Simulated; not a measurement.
**Is TaInGa in the AlB2 type a stable metal?**

The plan: relax TaInGa in the AlB2 type, check its phonons, and, if the lattice is stable, compute its Eliashberg function and ρ(T).

Method: DFT PBEsol, scalar-relativistic, plane waves, PAW; PAW set soft_1.

Most raw output is cut from this account.

The structure was built from a prototype and need not be the compound's stable phase.

## (1) Starting point

Symmetry: P-6m2, No. 187, hexagonal system. Conventional cell: a = 4.125 Å, b = 4.125 Å, c = 4.331 Å, α = 90.00°, β = 90.00°, γ = 120.00°. Ta has 6 Ga at 3.22 Å and 6 In at 3.22 Å nearest. Ga has 3 In at 2.38 Å and 6 Ta at 3.22 Å nearest. Nearest to In lie 3 Ga at 2.38 Å and 6 Ta at 3.22 Å. Farther neighbours are not listed.

## (2) Relaxing cell and atoms

Lattice constant and positions set the bands and the force constants, so the cell is relaxed first.

input.yaml reads:

```yaml
crystal:
  lattice:
    - [4.12516, 0.0, 0.0]
    - [-2.06258, 3.57249, 0.0]
    - [0.0, 0.0, 4.33141]
  atoms:
    - { symbol: Ta, position: [0.0, 0.0, 0.0] }
    - { symbol: Ga, position: [0.33333333, 0.66666667, 0.5] }
    - { symbol: In, position: [0.66666667, 0.33333333, 0.5] }
kpoints:
  mp_grid: { grid: [9, 9, 8] }
hamiltonian:
  xc: pbesol
  pseudopotentials: { kind: paw, paw: { folder: soft_1 }, xc_functional: pbe }
scf:
  occupations: { method: gaussian, width: 0.1 }
output:
  forces: true
  stress: true
  eigenvalues: true
relax:
  adjacent_minimum: "off"
  f_tol: 0.005
  max_steps: 80
  cell: { stress_tol: 0.05 }
```

Launch:

```bash
> dft run input.yaml --threads 4 --pin off --max-ram 12288MiB --backend cpu --events-out ev --progress --plain --runs-dir out
```

Run time: 25 s. Hardware: 4 threads of AMD EPYC 9B14 (Zen 4), shared host; peak memory 0.55 GiB.

The steps of the relaxation:

| step | energy less that of the first step (eV) | largest force component (eV/Å) | pressure (GPa) | volume (Å³) |
| --- | --- | --- | --- | --- |
| 1 | 0.0000 | 0.0000 | -5.22 | 63.83 |
| 2 | -0.4705 | 0.0000 | -4.92 | 61.62 |
| 3 | -0.8872 | 0.0000 | -3.71 | 59.24 |
| 4 | -1.2545 | 0.0000 | -4.04 | 57.91 |
| 5 | -1.4934 | 0.0000 | -0.09 | 55.07 |
| 6 | -1.7282 | 0.0000 | 1.14 | 53.88 |
| 7 | -2.1380 | 0.0000 | 2.92 | 52.54 |
| 8 | -2.4632 | 0.0000 | 6.10 | 51.22 |
| 9 | -2.5631 | 0.0000 | -0.14 | 53.82 |
| 10 | -2.5731 | 0.0000 | -1.14 | 54.01 |
| 11 | -2.5750 | 0.0000 | 0.13 | 53.53 |
| 12 | -2.5750 | 0.0000 | 0.00 | 53.58 |
| 13* | -2.5814 | 0.0000 | 0.28 | 53.58 |
| 14 | -2.5817 | 0.0000 | 0.02 | 53.70 |
| 15* | -2.5817 | 0.0000 | 0.02 | 53.70 |

Relaxation steps marked * repeat the geometry before them on a plane-wave basis chosen anew for their cell, so energy and pressure can jump there.

The run keeps the 12 symmetry operations that it works with, so distortions that break them were not tested.

| cell as run | before | after | change |
| --- | --- | --- | --- |
| a (Å) | 4.125 | 4.714 | +14.3 % |
| b (Å) | 4.125 | 4.714 | +14.3 % |
| c (Å) | 4.331 | 2.791 | -35.6 % |
| volume (Å³/atom) | 21.28 | 17.90 | -15.9 % |

Final coordinates:

```xyz
3
Lattice="4.7139 0.0000 0.0000 -2.3570 4.0824 0.0000 0.0000 0.0000 2.7907" Properties=species:S:1:pos:R:3 pbc="T T T"
Ta    0.0000    0.0000    0.0000
Ga    0.0000    2.7216    1.3953
In    2.3570    1.3608    1.3953
```

Numbers from this step:

| Property | Result |
| --- | --- |
| pressure | 0.01983 GPa |
| volume per atom | 17.90 Å³/atom |
| metallic on mesh | yes |
| gap on the k-mesh | 0 eV |

The largest force is now zero by symmetry and the largest stress component 0.033 GPa.

## (3) Relaxation

The relaxation is repeated from the new cell as a check.

input.yaml, the sections that differ from step 2:

```yaml
crystal:
  lattice:
    - [4.7139483497, 0.0, 0.0]
    - [-2.3569741748, 4.082399023, 0.0]
    - [0.0, 0.0, 2.7906972899]
  atoms:
    - { symbol: Ta, position: [0.0, 0.0, 0.0] }
    - { symbol: Ga, position: [0.3333333333, 0.6666666667, 0.5] }
    - { symbol: In, position: [0.6666666667, 0.3333333333, 0.5] }
kpoints:
  mp_grid: { grid: [9, 9, 10] }
# hamiltonian, scf, output, relax: as in step 2
```

Elapsed: 7.8 s, on 4 threads; peak memory 0.55 GiB; 29 s of CPU time.

Relaxation path:

| step | energy less that of the first step (eV) | largest force component (eV/Å) | pressure (GPa) | volume (Å³) |
| --- | --- | --- | --- | --- |
| 1 | 0.0000 | 0.0000 | 0.08 | 53.70 |
| 2 | 0.0000 | 0.0000 | -0.17 | 53.78 |
| 3 | -0.0001 | 0.0000 | 0.06 | 53.69 |
| 4 | -0.0001 | 0.0000 | 0.00 | 53.72 |
| 5 | -0.0001 | 0.0000 | 0.00 | 53.72 |

The log counts 1 steps on a newly chosen plane-wave basis, not all of them marked here; energy and pressure can jump at such steps.

| conventional cell, symmetrised | before | after | change |
| --- | --- | --- | --- |
| a (Å) | 4.714 | 4.712 | -0.0 % |
| b (Å) | 4.714 | 4.712 | -0.0 % |
| c (Å) | 2.791 | 2.794 | +0.1 % |
| volume (Å³/atom) | 17.90 | 17.91 | +0.0 % |

The relaxed structure:

```cif
data_structure
_symmetry_space_group_name_H-M 'P 1'
_symmetry_Int_Tables_number 1
_cell_length_a 4.7116
_cell_length_b 4.7116
_cell_length_c 2.7943
_cell_angle_alpha 90.000
_cell_angle_beta 90.000
_cell_angle_gamma 120.000
_cell_volume 53.72
loop_
_atom_site_label
_atom_site_type_symbol
_atom_site_fract_x
_atom_site_fract_y
_atom_site_fract_z
_atom_site_occupancy
Ta1 Ta 0.00000 0.00000 0.00000 1
Ga2 Ga 0.33333 0.66667 0.50000 1
In3 In 0.66667 0.33333 0.50000 1
```

This step gave:

```
pressure        : 7.21e-4 GPa
volume per atom : 17.91 Å³/atom
```

The largest force is now zero by symmetry and the largest stress component 0.0013 GPa.

## (4) Relaxing tightly for phonons

No force is left; the cell is relaxed once more with another smearing and tight thresholds.

input.yaml, the sections that differ from step 3:

```yaml
crystal:
  lattice:
    - [4.7116211105, 0.0, 0.0]
    - [-2.3558105552, 4.0803835747, 0.0]
    - [0.0, 0.0, 2.7942844584]
  atoms:
    - { symbol: Ta, position: [0.0, 0.0, 0.0] }
    - { symbol: Ga, position: [0.3333333333, 0.6666666667, 0.5] }
    - { symbol: In, position: [0.6666666667, 0.3333333333, 0.5] }
kpoints:
  mp_grid: { grid: [6, 6, 10] }
scf:
  occupations: { method: methfessel_paxton, width: 0.2 }
relax:
  adjacent_minimum: "off"
  f_tol: 0.001
  max_steps: 60
  cell: { stress_tol: 0.01 }
# hamiltonian, output: as in step 3
```

Elapsed: 3.9 s, on 4 threads; peak memory 0.52 GiB; 14 s of CPU time.

Step by step:

| step | energy less that of the first step (eV) | largest force component (eV/Å) | pressure (GPa) | volume (Å³) |
| --- | --- | --- | --- | --- |
| 1 | 0.0000 | 0.0000 | -0.08 | 53.72 |
| 2 | -0.0002 | 0.0000 | 0.04 | 53.63 |
| 3 | -0.0002 | 0.0000 | 0.00 | 53.66 |
| 4 | -0.0002 | 0.0000 | 0.00 | 53.66 |

The log counts 1 steps on a newly chosen plane-wave basis, not all of them marked here; energy and pressure can jump at such steps.

| conventional cell, symmetrised | before | after | change |
| --- | --- | --- | --- |
| a (Å) | 4.712 | 4.705 | -0.1 % |
| b (Å) | 4.712 | 4.705 | -0.1 % |
| c (Å) | 2.794 | 2.799 | +0.2 % |
| volume (Å³/atom) | 17.91 | 17.89 | -0.1 % |

The relaxed structure:

```cif
data_structure
_symmetry_space_group_name_H-M 'P 1'
_symmetry_Int_Tables_number 1
_cell_length_a 4.7055
_cell_length_b 4.7055
_cell_length_c 2.7985
_cell_angle_alpha 90.000
_cell_angle_beta 90.000
_cell_angle_gamma 120.000
_cell_volume 53.66
loop_
_atom_site_label
_atom_site_type_symbol
_atom_site_fract_x
_atom_site_fract_y
_atom_site_fract_z
_atom_site_occupancy
Ta1 Ta 0.00000 0.00000 0.00000 1
Ga2 Ga 0.33333 0.66667 0.50000 1
In3 In 0.66667 0.33333 0.50000 1
```

Numbers from this step:

* pressure: -0.001120 GPa
* volume per atom: 17.89 Å³/atom

The largest force is now zero by symmetry and the largest stress component 0.0012 GPa, small enough for phonons.

## (5) Phonons: q 2×2×2, k 4×4×6

Before any scattering is computed, the phonons show whether the structure is a minimum.

input.yaml reads:

```yaml
crystal:
  lattice:
    - [4.705477441, 0.0, 0.0]
    - [-2.3527387205, 4.0750630008, 0.0]
    - [0.0, 0.0, 2.798520837]
  atoms:
    - { symbol: Ta, position: [0.0, 0.0, 0.0] }
    - { symbol: Ga, position: [0.3333333333, 0.6666666667, 0.5] }
    - { symbol: In, position: [0.6666666667, 0.3333333333, 0.5] }
kpoints:
  mp_grid: { grid: [4, 4, 6] }
hamiltonian:
  xc: pbesol
  pseudopotentials: { kind: paw, paw: { folder: soft_1 }, xc_functional: pbe }
scf:
  occupations: { method: methfessel_paxton, width: 0.2 }
output:
  eigenvalues: true
phonons:
  method: dfpt
  qmesh: [2, 2, 2]
  temperatures: { t_max: 1000, t_step: 50 }
  qpath:
    path:
      - [[0.0, 0.0, 0.0], [0.5, 0.0, 0.0], [0.33333333, 0.33333333, 0.0], [0.0, 0.0, 0.0], [0.0, 0.0, 0.5], [0.5, 0.0, 0.5], [0.33333333, 0.33333333, 0.5], [0.0, 0.0, 0.5]]
      - [[0.5, 0.0, 0.5], [0.5, 0.0, 0.0]]
      - [[0.33333333, 0.33333333, 0.5], [0.33333333, 0.33333333, 0.0]]
    npoints: 10
```

Wall time 22 s (4 threads); peak memory 0.57 GiB.

This step gave:

- share of imaginary modes in the plain interpolation between solved wavevectors: 0.0231
- highest frequency, solved or plainly interpolated: 210.9 cm⁻¹

Solved on the 2×2×2 mesh alone; all other wavevectors are interpolated. Phonon branches along the path, in cm⁻¹:

| point | branch 1 | branch 2 | branch 3 | branch 4 | branch 5 | branch 6 | branch 7 | branch 8 | branch 9 |
| --- | --- | --- | --- | --- | --- | --- | --- | --- | --- |
| Γ | 0 | 0 | 0 | 37 | 95 | 109 | 109 | 175 | 175 |
| halfway | -39 | 37 | 46 | 69 | 91 | 97 | 108 | 175 | 184 |
| M | -50 | 44 | 67 | 82 | 83 | 91 | 113 | 175 | 193 |
| halfway | -33 | 45 | 63 | 68 | 82 | 87 | 130 | 169 | 194 |
| K | 37 | 42 | 46 | 70 | 78 | 80 | 148 | 158 | 195 |
| halfway | -38 | 40 | 50 | 69 | 90 | 97 | 111 | 174 | 187 |
| Γ | 0 | 0 | 0 | 37 | 95 | 109 | 109 | 175 | 175 |
| halfway | 70 | 70 | 76 | 95 | 123 | 123 | 158 | 176 | 176 |
| A | 91 | 93 | 93 | 129 | 139 | 139 | 178 | 178 | 209 |
| halfway | 80 | 95 | 120 | 131 | 135 | 141 | 178 | 186 | 210 |
| L | 66 | 107 | 110 | 131 | 145 | 149 | 181 | 192 | 211 |
| halfway | 60 | 107 | 122 | 125 | 149 | 151 | 170 | 199 | 211 |
| H | 55 | 108 | 121 | 134 | 151 | 154 | 158 | 203 | 211 |
| halfway | 74 | 102 | 117 | 131 | 136 | 144 | 175 | 190 | 210 |
| A | 91 | 93 | 93 | 129 | 139 | 139 | 178 | 178 | 209 |
| jump to L | 66 | 107 | 110 | 131 | 145 | 149 | 181 | 192 | 211 |
| halfway | 52 | 83 | 100 | 101 | 118 | 124 | 163 | 177 | 193 |
| M | -50 | 44 | 67 | 82 | 83 | 91 | 113 | 175 | 193 |
| jump to H | 55 | 108 | 121 | 134 | 151 | 154 | 158 | 203 | 211 |
| halfway | 48 | 71 | 95 | 108 | 124 | 152 | 154 | 163 | 198 |
| K | 37 | 42 | 46 | 70 | 78 | 80 | 148 | 158 | 195 |

Lowest modes at the softest wavevector of the mesh. Modes at q = (0.500, 0.000, 0.000), with each element's share of the kinetic energy (negative means imaginary):

| mode | frequency (cm⁻¹) | Ta % | Ga % | In % |
| --- | --- | --- | --- | --- |
| 1 | -50.0 | 69 | 2 | 29 |
| 2 | 43.5 | 2 | 93 | 5 |
| 3 | 66.7 | 23 | 7 | 70 |
| 4 | 82.1 | 21 | 55 | 24 |
| 5 | 82.7 | 75 | 0 | 25 |
| 6 | 91.3 | 51 | 19 | 31 |

Displacements in mode 1 (-50.0 cm⁻¹), the largest set to 1, in the home cell:
```
Ta1 -0.58  1.00  0.00
Ga2  0.17 -0.29  0.00
In3  0.47 -0.81  0.00
```

Displacements in mode 4 (82.1 cm⁻¹), the largest set to 1, in the home cell:
```
Ta1 -0.22  0.38  0.00
Ga2 -0.58  1.00  0.00
In3 -0.30  0.52  0.00
```

Among the solved wavevectors the lowest mode, translations apart, is -50 cm⁻¹, imaginary.

## (6) Phonons: q 3×3×2, k 6×6×8

An imaginary mode on so few k-points may come from the sampling, so the phonons are repeated with another q and k mesh.

input.yaml: that of step 5 with these lines changed.

```diff
@@ -10,3 +10,3 @@
 kpoints:
-  mp_grid: { grid: [4, 4, 6] }
+  mp_grid: { grid: [6, 6, 8] }
 hamiltonian:
@@ -20,3 +20,3 @@
   method: dfpt
-  qmesh: [2, 2, 2]
+  qmesh: [3, 3, 2]
   temperatures: { t_max: 1000, t_step: 50 }
```

Wall time 84 s (4 threads); peak memory 0.81 GiB; 5.2 min of CPU time.

Numbers from this step:

```
share of imaginary modes in the plain interpolation between solved wavevectors : 0.0036
highest frequency, solved or plainly interpolated                              : 211.6 cm⁻¹
```

Solved on the 3×3×2 mesh alone; all other wavevectors are interpolated. Phonon branches along the path, in cm⁻¹:

| point | branch 1 | branch 2 | branch 3 | branch 4 | branch 5 | branch 6 | branch 7 | branch 8 | branch 9 |
| --- | --- | --- | --- | --- | --- | --- | --- | --- | --- |
| Γ | 0 | 0 | 0 | 47 | 98 | 101 | 101 | 187 | 187 |
| halfway | -15 | 44 | 53 | 66 | 93 | 95 | 112 | 181 | 191 |
| M | -18 | 48 | 69 | 88 | 91 | 100 | 114 | 180 | 196 |
| halfway | 31 | 49 | 69 | 75 | 87 | 100 | 139 | 176 | 194 |
| K | 26 | 50 | 70 | 84 | 85 | 98 | 163 | 163 | 192 |
| halfway | 26 | 47 | 55 | 62 | 92 | 93 | 120 | 179 | 191 |
| Γ | 0 | 0 | 0 | 47 | 98 | 101 | 101 | 187 | 187 |
| halfway | 58 | 58 | 94 | 104 | 105 | 105 | 158 | 185 | 185 |
| A | 91 | 91 | 101 | 101 | 126 | 135 | 184 | 184 | 207 |
| halfway | 79 | 86 | 93 | 97 | 136 | 153 | 183 | 189 | 209 |
| L | 66 | 78 | 86 | 113 | 147 | 153 | 185 | 193 | 211 |
| halfway | 60 | 79 | 90 | 122 | 149 | 153 | 171 | 202 | 212 |
| H | 54 | 81 | 94 | 133 | 152 | 153 | 158 | 206 | 212 |
| halfway | 74 | 82 | 93 | 102 | 139 | 155 | 178 | 194 | 209 |
| A | 91 | 91 | 101 | 101 | 126 | 135 | 184 | 184 | 207 |
| jump to L | 66 | 78 | 86 | 113 | 147 | 153 | 185 | 193 | 211 |
| halfway | 37 | 73 | 89 | 108 | 119 | 130 | 164 | 180 | 194 |
| M | -18 | 48 | 69 | 88 | 91 | 100 | 114 | 180 | 196 |
| jump to H | 54 | 81 | 94 | 133 | 152 | 153 | 158 | 206 | 212 |
| halfway | 42 | 65 | 87 | 119 | 125 | 152 | 160 | 163 | 198 |
| K | 26 | 50 | 70 | 84 | 85 | 98 | 163 | 163 | 192 |

Lowest modes at the softest wavevector of the mesh. The modes at q = (-0.333, 0.000, 0.000) (shares of kinetic energy by element, %) (negative means imaginary):

| mode | frequency (cm⁻¹) | Ta % | Ga % | In % |
| --- | --- | --- | --- | --- |
| 1 | -17.4 | 60 | 8 | 31 |
| 2 | 47.6 | 7 | 87 | 6 |
| 3 | 60.2 | 28 | 9 | 63 |
| 4 | 82.6 | 79 | 3 | 17 |
| 5 | 91.6 | 33 | 46 | 21 |
| 6 | 92.1 | 64 | 4 | 32 |

Displacements in mode 1 (-17.4 cm⁻¹), the largest set to 1, in the home cell (x, y, z of the real part, then of the imaginary part):
```
Ta1 -0.48  0.83  0.00  0.32 -0.55  0.00
Ga2  0.30 -0.52  0.00  0.18 -0.31  0.00
In3  0.48 -0.83  0.00  0.21 -0.36  0.00
```

Displacements in mode 4 (82.6 cm⁻¹), the largest set to 1, in the home cell (x, y, z of the real part, then of the imaginary part):
```
Ta1  0.99  0.57  0.00  0.11  0.07  0.00
Ga2  0.12  0.07  0.00  0.29  0.17  0.00
In3  0.51  0.30  0.00 -0.29 -0.17  0.00
```

The modes has structure finer than the step of the table below, so its rows give means over 10 cm⁻¹, whole bins alone (the curve runs from -27.8 to 227 cm⁻¹). Peaks (cm⁻¹: height): Ga 50.9: 0.0240, 91.0: 0.0204, 179.3: 0.0495, 193.7: 0.0494; In 70.1: 0.0185, 110.3: 0.0205, 156.8: 0.0122, 179.3: 0.0378, 193.7: 0.0471, 206.6: 0.0216; Ta 91.0: 0.0566, 152.0: 0.0209.

Phonopy on the run's constants, 13x13x21 mesh, Gaussian sigma 2.0 cm⁻¹. Modes against wavenumber; means over each step; values in 1/cm⁻¹/cell:

| wavenumber (cm⁻¹) | Ga | In | Ta |
| --- | --- | --- | --- |
| -20 | 8.8e-5 | 3.4e-4 | 6.4e-4 |
| -10 | 1.8e-4 | 5.4e-4 | 1.0e-3 |
| 0 | 1.4e-4 | 3.2e-4 | 5.6e-4 |
| 10 | 7.7e-4 | 0.00197 | 0.00333 |
| 20 | 0.00110 | 0.00246 | 0.00406 |
| 30 | 0.00467 | 0.00712 | 0.00725 |
| 40 | 0.00568 | 0.00725 | 0.00745 |
| 50 | 0.0185 | 0.00988 | 0.00934 |
| 60 | 0.0180 | 0.0151 | 0.0144 |
| 70 | 0.0146 | 0.0169 | 0.0211 |
| 80 | 0.0174 | 0.0141 | 0.0391 |
| 90 | 0.0181 | 0.0140 | 0.0494 |
| 100 | 0.0156 | 0.0159 | 0.0380 |
| 110 | 0.0147 | 0.0196 | 0.0206 |
| 120 | 0.0159 | 0.0172 | 0.0140 |
| 130 | 0.0161 | 0.0105 | 0.0138 |
| 140 | 0.0160 | 0.0111 | 0.0183 |
| 150 | 0.0111 | 0.00537 | 0.0195 |
| 160 | 0.00509 | 0.00699 | 0.00438 |
| 170 | 0.0147 | 0.0137 | 0.00211 |
| 180 | 0.0385 | 0.0321 | 0.00421 |
| 190 | 0.0355 | 0.0379 | 0.00338 |
| 200 | 0.0167 | 0.0251 | 0.00293 |
| 210 | 7.4e-4 | 0.0142 | 0.00119 |
| 220 | 6.0e-7 | 1.2e-4 | 1.1e-5 |

No LO-TO term; unit eigenvectors of the mass-weighted matrix. Modes at Γ, with each element's share of the kinetic energy:

| mode | frequency (cm⁻¹) | symmetry | Ta % | Ga % | In % |
| --- | --- | --- | --- | --- | --- |
| 1 | 0.0 | unnamed | 50 | 19 | 31 |
| 2 | 0.0 | unnamed | 50 | 19 | 31 |
| 3 | 0.0 | unnamed | 50 | 19 | 31 |
| 4 | 47.2 | A2'' | 2 | 75 | 23 |
| 5 | 98.1 | A2'' | 48 | 6 | 46 |
| 6 | 101.1 | E' | 49 | 33 | 18 |
| 7 | 101.1 | E' | 49 | 33 | 18 |
| 8 | 186.8 | E' | 2 | 48 | 51 |
| 9 | 186.8 | E' | 2 | 48 | 51 |

Displacements in mode 4 (47.2 cm⁻¹), the largest set to 1:
```
Ta1  0.00  0.00 -0.11
Ga2  0.00  0.00  1.00
In3  0.00  0.00 -0.43
```

Displacements in mode 8 (186.8 cm⁻¹), the largest set to 1:
```
Ta1 -0.12  0.00  0.00
Ga2 -1.00  0.00  0.00
In3  0.80  0.00  0.00
```

Among the solved wavevectors the lowest mode, translations apart, is -17.4 cm⁻¹, imaginary.

## (7) Summary of results

| Property | Result |
| --- | --- |
| phonon run of the rows without a label of their own | PBEsol, q 3×3×2, k 6×6×8 |
| softest mode on the q mesh | -17.4 cm⁻¹ at q = (-0.333, 0, 0) |
| highest frequency, solved or plainly interpolated | 212 cm⁻¹ |

**Reading.** The lattice is dynamically unstable at this level: a mode at q = (-0.333, 0, 0) is imaginary, 17.4i cm⁻¹, so no harmonic coupling constant or resistivity is defined for this structure. These meshes are coarse, and single modes of a metal can move by tens of cm⁻¹ with the k mesh. The coarser mesh found an imaginary mode at another wavevector, which this mesh lacks. Spin–orbit coupling, left out here, matters for Ta. The phonon runs are not spin-polarised. The PAW files were made for PBE; under other functionals the run regenerates their frozen core. The structure was built by hand as an ordered model, and its stability against other phases was not tested.

[Logs are printed without paths, hosts, clocks, repeated set-up lines and the standing remarks that a program may print on its own settings, such as how far it seeks lower states.]

[Hosts, paths, dates, database ids (printed as entryN), source tags and the programs' standing remarks are cut or masked in the printed files.]
